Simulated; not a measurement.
## Simulated STM of Pd(221)

Aim: Tersoff-Hamann images and vacuum spectra of Pd(221).

Program: an electronic-structure code. Level of theory: plane-wave DFT, PBE, built-in PAW, in the first sound run; inputs show where later runs differ. Results are calculated unless marked as measured.

Most raw output is cut from this account.

### Step 1. Set-up

The cell holds 14 atoms: 14 Pd. Its edges and angles: a = 2.751 Å, b = 8.252 Å, c = 25.428 Å, α = 90.0°, β = 90.0°, γ = 90.0°. Vacuum lies along c.

### Step 2. Relaxation

The structure is relaxed first, because levels and dipoles at a surface follow the positions of the outer atoms.

input.yaml reads:

```yaml
crystal:
  lattice:
    - [2.75064538, 0.0, 0.0]
    - [0.0, 8.25193614, 0.0]
    - [0.0, 0.0, 25.4283333333]
  atoms:
    - { symbol: Pd, position: [0.5, 0.83333333, 0.3342727928] }
    - { symbol: Pd, position: [0.0, 0.11111111, 0.3597692862] }
    - { symbol: Pd, position: [0.5, 0.38888889, 0.3852657796] }
    - { symbol: Pd, position: [0.0, 0.66666667, 0.4107622731] }
    - { symbol: Pd, position: [0.5, 0.94444444, 0.4362587665] }
    - { symbol: Pd, position: [0.0, 0.22222222, 0.4617552599] }
    - { symbol: Pd, position: [0.5, 0.5, 0.4872517533] }
    - { symbol: Pd, position: [0.0, 0.77777778, 0.5127482467] }
    - { symbol: Pd, position: [0.5, 0.05555556, 0.5382447401] }
    - { symbol: Pd, position: [0.0, 0.33333333, 0.5637412335] }
    - { symbol: Pd, position: [0.5, 0.61111111, 0.5892377269] }
    - { symbol: Pd, position: [0.0, 0.88888889, 0.6147342204] }
    - { symbol: Pd, position: [0.5, 0.16666667, 0.6402307138] }
    - { symbol: Pd, position: [0.0, 0.44444444, 0.6657272072] }
kpoints:
  mp_grid: { grid: [10, 4, 1] }
hamiltonian:
  xc: pbe
scf:
  occupations: { method: fermi_dirac, width: 0.1 }
  convergence: { dr2_threshold: 1.0e-08 }
efield:
  axis: 3
  dipole_correction: true
  ramp_position: 0.97
  ramp_width: 0.06
relax:
  f_tol: 0.015
  max_steps: 90
  constraints: [{ sites: [0, 1, 2, 3] }]
output:
  write_potential: true
  write_density: true
  volumetric_format: npy
```

Started as:

```bash
dft run input.yaml --threads 4 --pin off --max-ram 6144MiB --backend cpu --events-out ev --progress --plain --runs-dir out
```

The job ended after 3.9 min (4 threads of Arm Neoverse V1, shared host; peak memory 2.3 GiB).

The steps of the relaxation:

```csv
step,energy less that of the first step (eV),largest force component (eV/Å)
1,0.0000,0.5223
2,-0.1168,0.0723
3,-0.1206,0.0190
4,-0.1211,0.0047
```

Forces are held to the 2 operations that the run works with; a distortion that breaks them can't arise in this run.

The atoms that moved most (Å):

```
atom     dx     dy     dz  length
Pd11  0.000  0.106  0.205   0.231
Pd12  0.000  0.071  0.210   0.221
Pd13  0.000  0.031  0.161   0.164
 Pd8  0.000  0.029  0.125   0.128
Pd10  0.000  0.074  0.098   0.122
 Pd9  0.000  0.037  0.108   0.114
Pd14  0.000  0.015  0.102   0.103
 Pd7  0.000  0.057  0.061   0.083
```

Numbers from this step:

```
energy at zero smearing   : -97615.6606 eV
work function, upper face : 5.012 eV
dipole along the normal   : -0.001327 e·Å
```

The relaxation took 4 steps and lowered the energy by 0.12 eV; the largest force on the free atoms ends at 0.0047 eV/Å.

The work function of the upper face is 5.01 eV.

### Step 3. Band densities for the images

This step: plane-wave DFT, PBE, built-in PAW; Tersoff-Hamann images.

In the Tersoff-Hamann model the current follows the density of the states between the Fermi level and the bias, at the tip's place. That density is a faint tail, so the mesh is dense, empty bands are added and converged tightly, and narrow windows give the spectrum.

input.yaml reads:

```yaml
crystal:
  lattice:
    - [2.75064538, 0.0, 0.0]
    - [0.0, 8.25193614, 0.0]
    - [0.0, 0.0, 25.4283333333]
  atoms:
    - { symbol: Pd, position: [0.5, 0.83333333, 0.3342727928] }
    - { symbol: Pd, position: [0.0, 0.11111111, 0.3597692862] }
    - { symbol: Pd, position: [0.5, 0.38888889, 0.3852657796] }
    - { symbol: Pd, position: [0.0, 0.66666667, 0.4107622731] }
    - { symbol: Pd, position: [0.5, 0.9448292629, 0.4386874812] }
    - { symbol: Pd, position: [0.0, 0.2259582042, 0.4645665859] }
    - { symbol: Pd, position: [0.5, 0.5068863267, 0.4896575332] }
    - { symbol: Pd, position: [0.0, 0.7812350389, 0.5176679489] }
    - { symbol: Pd, position: [0.5, 0.0600084102, 0.5424969754] }
    - { symbol: Pd, position: [0.0, 0.3423048571, 0.567576754] }
    - { symbol: Pd, position: [0.5, 0.6239269067, 0.5972968467] }
    - { symbol: Pd, position: [0.0, 0.8975483745, 0.6229780193] }
    - { symbol: Pd, position: [0.5, 0.1703876583, 0.6465671237] }
    - { symbol: Pd, position: [0.0, 0.4463035716, 0.6697295825] }
kpoints:
  mp_grid: { grid: [22, 8, 1] }
hamiltonian:
  xc: pbe
scf:
  occupations: { method: fermi_dirac, width: 0.05 }
  convergence: { dr2_threshold: 1.0e-09 }
  n_extra_bands: 28
efield:
  axis: 3
  dipole_correction: true
  ramp_position: 0.97
  ramp_width: 0.06
output:
  band_densities:
    - { e_range: [-0.2, 0] }
    - { e_range: [-0.7, 0] }
    - { e_range: [-1.5, 0] }
    - { e_range: [0, 0.2] }
    - { e_range: [0, 0.7] }
    - { e_range: [0, 1.5] }
    - { e_range: [-2.0, -1.8] }
    - { e_range: [-1.8, -1.6] }
    - { e_range: [-1.6, -1.4] }
    - { e_range: [-1.4, -1.2] }
    - { e_range: [-1.2, -1.0] }
    - { e_range: [-1.0, -0.8] }
    - { e_range: [-0.8, -0.6] }
    - { e_range: [-0.6, -0.4] }
    - { e_range: [-0.4, -0.2] }
    - { e_range: [0.2, 0.4] }
    - { e_range: [0.4, 0.6] }
    - { e_range: [0.6, 0.8] }
    - { e_range: [0.8, 1.0] }
    - { e_range: [1.0, 1.2] }
    - { e_range: [1.2, 1.4] }
    - { e_range: [1.4, 1.6] }
    - { e_range: [1.6, 1.8] }
    - { e_range: [1.8, 2.0] }
  band_residual_tolerance: 0.0001
  dos: { projected: true, e_range: [-5, 4] }
  write_potential: true
  write_density: true
  volumetric_format: npy
```

It took 5.3 min on 4 threads; peak memory 5.7 GiB.

Numbers from this step:

```yaml
energy_at_zero_smearing: -97615.5881 eV
work_function_upper_face: 5.025 eV
dipole_along_the_normal: -0.001283 e·Å
decay_constant_at_minus_0p2_v: 1.230 Å⁻¹
decay_constant_at_minus_0p7_v: 1.264 Å⁻¹
decay_constant_at_minus_1p5_v: 1.294 Å⁻¹
decay_constant_at_plus_0p2_v: 1.224 Å⁻¹
decay_constant_at_plus_0p7_v: 1.140 Å⁻¹
decay_constant_at_plus_1p5_v: 1.089 Å⁻¹
```

Tip height over the top atom over a1 and a2. Constant current at the density 7.299e-05 e/Å^3, sample bias +0.2 V.

Ten even steps from '0' (1.72 Å) to '9' (2.96 Å), each cell a mean:
```
00000111111111110000
00000000000000000000
00000000000000000000
00000000000000000000
11110000000000000111
22222211111111122222
44444433333333344444
66666555544455556666
88777776666666777778
99888887777777888889
99999988888888899999
99999998888888999999
99999998888888999999
99999888888888889999
88888777777777778888
77777666666666667777
55555555555555555555
44444444444444444444
33333344444444433333
22223333333333333222
11122222233322222211
11111112222222111111
```
Columns: a1 from 0 to 0.95; rows upwards: a2 from 0 to 0.967.

Tip height over the top atom over a1 and a2. Constant current at the density 1.925e-06 e/Å^3, sample bias +0.2 V.

Ten even steps from '0' (3.45 Å) to '9' (4.32 Å), each cell a mean:
```
00000000000000000000
00000000000000000000
00000000000000000000
11110000000000000111
22222221111111222222
33333333333333333333
55555555555555555555
66666666666666666666
88888877777777788888
99998888888888888999
99999999999999999999
99999999999999999999
99999999999999999999
99999999988899999999
88888888888888888888
77777777777777777777
66666666666666666666
55555555444445555555
33333333333333333333
22222222222222222222
11111111111111111111
00000000000000000000
```
Columns: a1 from 0 to 0.95; rows upwards: a2 from 0 to 0.967.

Tip height over the top atom over a1 and a2. Constant current at the density 6.055e-04 e/Å^3, sample bias -1.5 V.

Ten even steps from '0' (1.66 Å) to '9' (2.88 Å), each cell a mean:
```
22222222222222222222
11111111111111111111
11111000000000001111
00000000000000000000
00000000000000000000
11111111100011111111
33333333333333333333
55555555555555555555
77777777766677777777
88888888888888888888
99999999988899999999
99999999999999999999
99999999999999999999
99999999999999999999
88888888888888888888
88877777777777777788
77777777777777777777
66666666666666666666
55555555555555555555
44444455555555544444
33334444444444444333
33333333333333333333
```
Columns: a1 from 0 to 0.95; rows upwards: a2 from 0 to 0.967.

Tip height over the top atom over a1 and a2. Constant current at the density 1.269e-05 e/Å^3, sample bias -1.5 V.

Ten even steps from '_' (3.42 Å) to '@' (4.29 Å), each cell a mean:
```
........................................
________________________________________
________________________________________
________________________________________
............__________________..........
::::::::::::::::::::::::::::::::::::::::
========================================
****************************************
########################################
%%%%%%%%%%%%%%%%%%%%%%%%%%%%%%%%%%%%%%%%
@@@@@@@@@@@@@@@@@@@@@@@@@@@@@@@@@@@@@@@@
@@@@@@@@@@@@@@@@@@@@@@@@@@@@@@@@@@@@@@@@
@@@@@@@@@@@@@@@@@@@@@@@@@@@@@@@@@@@@@@@@
@@@@@@@@@@@@@@@@@@@@@@@@@@@@@@@@@@@@@@@@
@@@@@@@@@@@@@@@@@@@@@@@@@@@@@@@@@@@@@@@@
%%%%%%%%%%%%%%%%%%%%%%%%%%%%%%%%%%%%%%%%
########################################
****************************************
++++++++++++++++++++++++++++++++++++++++
========================================
----------------------------------------
::::::::::::::::::::::::::::::::::::::::
```
Columns: a1 from 0 to 0.95; rows upwards: a2 from 0 to 0.967.

Density over a1 and a2. Constant height 4 Å over the top atom, sample bias -0.7 V.

Ten even steps from '0' (0.20 × 1e-5 e/Å³) to '9' (1.82 × 1e-5 e/Å³), each cell a mean:
```
00000000000000000000
00000000000000000000
00000000000000000000
00000000000000000000
00000000000000000000
11111110000000111111
22222222111112222222
33333333333333333333
55555555555555555555
77777766666666677777
88888888888888888888
99999999998999999999
99999999998999999999
99998888888888888999
77777777777777777777
66665555555555555666
44444444444444444444
33333333333333333333
22222222222222222222
11111111111111111111
11111111111111111111
00000000000000000000
```
Columns: a1 from 0 to 0.95; rows upwards: a2 from 0 to 0.967.

Local density of states 4 A over the top atom against energy, zero at the Fermi level; values in e/(Å³ eV):

| energy (eV) | mean over the cell | over Pd (atom 14) |
| --- | --- | --- |
| -1.90 | 1.8e-6 | 3.1e-6 |
| -1.70 | 2.7e-6 | 4.3e-6 |
| -1.50 | 4.9e-6 | 1.0e-5 |
| -1.30 | 5.2e-6 | 9.3e-6 |
| -1.10 | 3.3e-6 | 6.7e-6 |
| -0.90 | 9.1e-6 | 1.9e-5 |
| -0.70 | 8.5e-6 | 1.9e-5 |
| -0.50 | 1.3e-5 | 2.9e-5 |
| -0.30 | 1.1e-5 | 2.4e-5 |
| -0.10 | 1.1e-5 | 2.6e-5 |
| 0.10 | 9.6e-6 | 2.2e-5 |
| 0.30 | 1.5e-5 | 3.3e-5 |
| 0.50 | 1.8e-5 | 4.0e-5 |
| 0.70 | 2.1e-5 | 4.4e-5 |
| 0.90 | 3.4e-5 | 5.6e-5 |
| 1.10 | 2.8e-5 | 5.1e-5 |
| 1.30 | 2.4e-5 | 4.1e-5 |
| 1.50 | 3.8e-5 | 6.7e-5 |
| 1.70 | 4.6e-5 | 9.2e-5 |
| 1.90 | 9.2e-5 | 2.0e-4 |

States from -0.7 to 0 eV. The planar mean of the window's density by height over the top atom:

| height over the top atom (Å) | planar mean of the window's density (e/Å³) |
| --- | --- |
| 1.50 | 0.00431 |
| 1.75 | 0.00231 |
| 2.00 | 0.00123 |
| 2.25 | 6.5e-4 |
| 2.50 | 3.5e-4 |
| 2.75 | 1.9e-4 |
| 3.00 | 1.0e-4 |
| 3.25 | 5.4e-5 |
| 3.50 | 2.9e-5 |
| 3.75 | 1.5e-5 |
| 4.00 | 8.1e-6 |
| 4.25 | 4.3e-6 |
| 4.50 | 2.3e-6 |
| 4.75 | 1.2e-6 |
| 5.00 | 6.4e-7 |
| 5.25 | 3.4e-7 |
| 5.50 | 1.8e-7 |
| 5.75 | 9.7e-8 |
| 6.00 | 5.2e-8 |
| 6.25 | 2.8e-8 |
| 6.50 | 1.5e-8 |
| 6.75 | 8.0e-9 |

Projected DOS per atom over height of the atomic layer and energy from the Fermi level. Layers: Pd Pd Pd Pd Pd Pd Pd Pd Pd Pd Pd Pd Pd Pd from below.

Ten even steps from '0' (0.01 states/eV) to '9' (3.15 states/eV), each cell a mean:
```
00000000000000
00000000000000
00000000000000
00000000000000
00000000000000
00000000000000
00000000000000
00000000000000
00000000000000
55555555555445
98877766777888
98755544555789
76754556555767
96765555556769
77755455455667
78877877876787
55666666665655
55574555647546
35455533455453
25467666576453
12357777775431
00122344332100
```
Columns: height of the atomic layer (Å) from 8.5 to 17.0 (not evenly spaced); rows upwards: energy from the Fermi level (eV) from -4.97 to 3.92.

Band density in the cb plane at fractional x = 0.000, with atoms of Pd within 0.2 Å of it.

Ten steps, logarithmic in the rise over the least value, from '0' (0.00 Å⁻³) to '9' (0.36 Å⁻³), each cell a mean:
```
00000011221001110000000025788631000000000000
00000111000000110012321037999752100000000000
00001111100000000245663136899752100000000000
00000111100111101478985215787642100000000000
00000111112344311589996313454321000000000000
00000111124677521479986201111110000000000000
00000010136898730257653100000000000000000000
00000000125899741123321001110011100000000000
00000000024777630000000011110122211000000000
00000000012444310000000011101355432100000000
00000000001111000111001111014788752100000000
00000000111100000110013432115899853100000000
00000000111110000000146776315899853100000000
00000000111100112210268998404677642100000000
00000000001101355641369998411344421000000000
00000001111003688862258886310011110000000000
00000122343114799973135553101100000000000000
00000235676313799973111211001110000000000000
00001257897412577652000000001110000000000000
00001257998511244321011000000000000000000000
00000146887410011100011000111100000000000000
00000124654200100000011002344310000000000000
```
Columns run along c (16.0 Å, from fractional 0.24 to 0.87 of the cell), rows up along b (8.3 Å). Atoms in or near the plane, at fractional coordinates: Pd at (0.36, 0.11), Pd at (0.41, 0.67), Pd at (0.46, 0.23), Pd at (0.52, 0.78), Pd at (0.57, 0.34), Pd at (0.62, 0.90), Pd at (0.67, 0.45).

Band density in the cb plane at fractional x = 0.000, with atoms of Pd within 0.2 Å of it.

Ten steps, logarithmic in the rise over the least value, from '0' (0.0 Å⁻³) to '9' (1.2 Å⁻³), each cell a mean:
```
00001112222101111000000025787642100000000000
00001111100001111012221037999853100000000000
00011111110000110246653137999853100000000000
00011111110111101368885225788642100000000000
00011111112444211589996312455431000000000000
00001111124777521478875201112111000000000000
00000111136899741356763111110000000000000000
00000001136899741123321011110011100000000000
00000000125787630001100011110123221000000000
00000000013455310111000011102456532100000000
00000000011122101111001111014788753100000000
00000001111100000111023442126999863100000000
00000001111110000000146775226999863100000000
00000001111110122210258997414788742100000000
00000001111111356531268997411355431100000000
00000111111013688863257886310111211000000000
00000123443113799963124554101111110000000000
00001246776313689863011221011111100000000000
00001368998522577742000000011111100000000000
00001368999630234321111100001111100000000000
00001257898520011100111101111111000000000000
00001134665310110000111013444321000000000000
```
Columns run along c (16.0 Å, from fractional 0.24 to 0.87 of the cell), rows up along b (8.3 Å). Atoms in or near the plane, at fractional coordinates: Pd at (0.36, 0.11), Pd at (0.41, 0.67), Pd at (0.46, 0.23), Pd at (0.52, 0.78), Pd at (0.57, 0.34), Pd at (0.62, 0.90), Pd at (0.67, 0.45).

Band density in the cb plane at fractional x = 0.000, with atoms of Pd within 0.2 Å of it.

Values in Å⁻³, 12 rows by 16 columns, each cell a mean:
```
0.0 0.0 0.0 0.0 0.0 0.0 0.0 0.0 0.0 1.0 1.0 0.1 0.0 0.0 0.0 0.0
0.0 0.0 0.0 0.0 0.0 0.0 0.2 0.6 0.1 1.0 1.3 0.1 0.0 0.0 0.0 0.0
0.0 0.0 0.1 0.0 0.3 0.1 0.5 1.5 0.2 0.1 0.2 0.0 0.0 0.0 0.0 0.0
0.0 0.0 0.0 0.2 1.5 0.5 0.2 0.6 0.1 0.0 0.0 0.0 0.0 0.0 0.0 0.0
0.0 0.0 0.0 0.2 1.1 0.3 0.0 0.0 0.0 0.0 0.0 0.1 0.0 0.0 0.0 0.0
0.0 0.0 0.0 0.0 0.1 0.0 0.0 0.0 0.0 0.0 0.3 0.8 0.1 0.0 0.0 0.0
0.0 0.0 0.0 0.0 0.0 0.0 0.0 0.0 0.4 0.1 0.9 1.9 0.2 0.0 0.0 0.0
0.0 0.0 0.0 0.0 0.0 0.1 0.1 0.1 1.4 0.4 0.3 0.8 0.1 0.0 0.0 0.0
0.0 0.0 0.0 0.1 0.0 0.8 0.7 0.1 0.9 0.2 0.0 0.0 0.0 0.0 0.0 0.0
0.0 0.0 0.3 0.6 0.1 0.9 1.0 0.0 0.1 0.0 0.0 0.0 0.0 0.0 0.0 0.0
0.0 0.0 0.8 1.9 0.2 0.2 0.2 0.0 0.0 0.0 0.0 0.0 0.0 0.0 0.0 0.0
0.0 0.0 0.3 0.8 0.1 0.0 0.0 0.0 0.0 0.1 0.1 0.0 0.0 0.0 0.0 0.0
```
Columns run along c (16.0 Å, from fractional 0.24 to 0.87 of the cell), rows up along b (8.3 Å). Atoms in or near the plane, at fractional coordinates: Pd at (0.36, 0.11), Pd at (0.41, 0.67), Pd at (0.46, 0.23), Pd at (0.52, 0.78), Pd at (0.57, 0.34), Pd at (0.62, 0.90), Pd at (0.67, 0.45).

By hand: a state at energy E under a flat barrier decays with κ = 0.512 √(barrier in eV) Å⁻¹. For the window at +0.2 V the mean barrier is 5.02 − (+0.10) = 4.92 eV, so κ = 1.14 Å⁻¹ for states at the zone centre; the fit gives 1.22 Å⁻¹. It is larger, as for states with momentum along the surface, which decay faster.

Over the biases and setpoints the corrugation runs from 0.82 to 1.4 Å.

### Step 4. A changed input

A run with a changed input: it repeats the earlier run that gave the images with kpoints.mp_grid.grid from [22, 8, 1] to [6, 2, 1]; its output block differs too.

input.yaml, the sections that differ from step 3:

```yaml
kpoints:
  mp_grid: { grid: [6, 2, 1] }
output:
  band_densities: [{ e_range: [-0.7, 0] }, { e_range: [0, 0.7] }]
  write_potential: true
  write_density: true
  volumetric_format: npy
# crystal, hamiltonian, scf, efield: as in step 3
```

The job ended after 33 s (4 threads; peak memory 2.1 GiB).

```
                                      quantity   this run  earlier run  difference
                work function, upper face (eV)      5.037        5.025       0.012
                 dipole along the normal (e·Å)  -0.001483    -0.001283     -2.0e-4
                decay constant at -0.7 V (Å⁻¹)      1.261        1.264     -0.0025
corrugation at -0.7 V, setpoint from 2.5 Å (Å)      1.238        1.317      -0.079
                decay constant at +0.7 V (Å⁻¹)      1.143        1.140      0.0029
corrugation at +0.7 V, setpoint from 2.5 Å (Å)      1.355        1.374      -0.019
```

What moves beyond 0.01 in its unit (for the dipole 0.5 % and 5e-5 e·Å, for corrugations under 0.1 Å a tenth of their size): corrugation at -0.7 V, setpoint from 2.5 Å (-0.0791 Å), dipole along the normal (-0.0002 e·Å), corrugation at +0.7 V, setpoint from 2.5 Å (-0.0192 Å) and work function, upper face (+0.012 eV).

The change shows in the results, which are not taken further.

(Part 1 of 2 ends here.)

[Logs are printed without paths, hosts, clocks, repeated set-up lines and the standing remarks that a program may print on its own settings, such as how far it seeks lower states.]

[Hosts, paths, dates, database ids (printed as entryN), source tags and the programs' standing remarks are cut or masked in the printed files.]
